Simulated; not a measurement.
Consider V wire along [111], 10 atoms a period.

The cell holds 10 atoms: 10 V. Its edges and angles: a = 13.143 Å, b = 12.903 Å, c = 2.456 Å, α = 90.0°, β = 90.0°, γ = 90.0°. Vacuum lies along a and b. The structure's axis is c.

```xyz
10
Lattice="13.1430 0.0000 0.0000 0.0000 12.9030 0.0000 0.0000 0.0000 2.4558" Properties=species:S:1:pos:R:3
V     5.5473    5.8611    2.4010
V     7.5832    9.3882    0.1033
V     3.5737    4.7178    0.6998
V     5.4811    8.3419    0.8200
V     7.6619    4.5614    0.8171
V     9.5693    8.1855    0.9374
V     3.5257    7.0503    1.5405
V     5.5598    3.5151    1.5338
V     7.5957    7.0422    1.6920
V     9.6173    5.8530    0.0967
```

Level of theory: DFT PBE, plane waves, PAW; bands of a perfect wire; PAW set soft_1. Run with cutoff 420 eV, 1×1×33 k-mesh, smearing width 0.05 eV, PAW set soft 1. This run has no spin polarisation, although V can carry a moment.

**Question.** Predict the electronic bands.

An even count of 130 valence electrons could fill 65 bands, but bands overlap in energy here, so the system is a metal. Of the bands kept, 7 cross the Fermi level on this path.

Electronic bands along the path, in eV, zero at the Fermi level:

```tsv
point	band 63	band 64	band 65	band 66	band 67	band 68	band 69	band 70
Γ	-0.57	-0.49	-0.46	-0.24	-0.13	0.01	0.35	0.37
halfway	-0.23	-0.17	-0.15	-0.05	-0.03	0.14	0.27	0.35
Z	0.29	0.38	0.43	0.78	0.83	0.84	0.89	1.25
```

The run (SCF, bands and DOS, PBE, V, 10 atoms, k-mesh 1×1×33, cutoff 420 eV) took 33 s on 4 threads of Intel Xeon Platinum 8488C (Sapphire Rapids), shared host.

[Logs are printed without paths, hosts, clocks, repeated set-up lines and the standing remarks that a program may print on its own settings, such as how far it seeks lower states.]

[Hosts, paths, dates, database ids (printed as entryN), source tags and the programs' standing remarks are cut or masked in the printed files.]
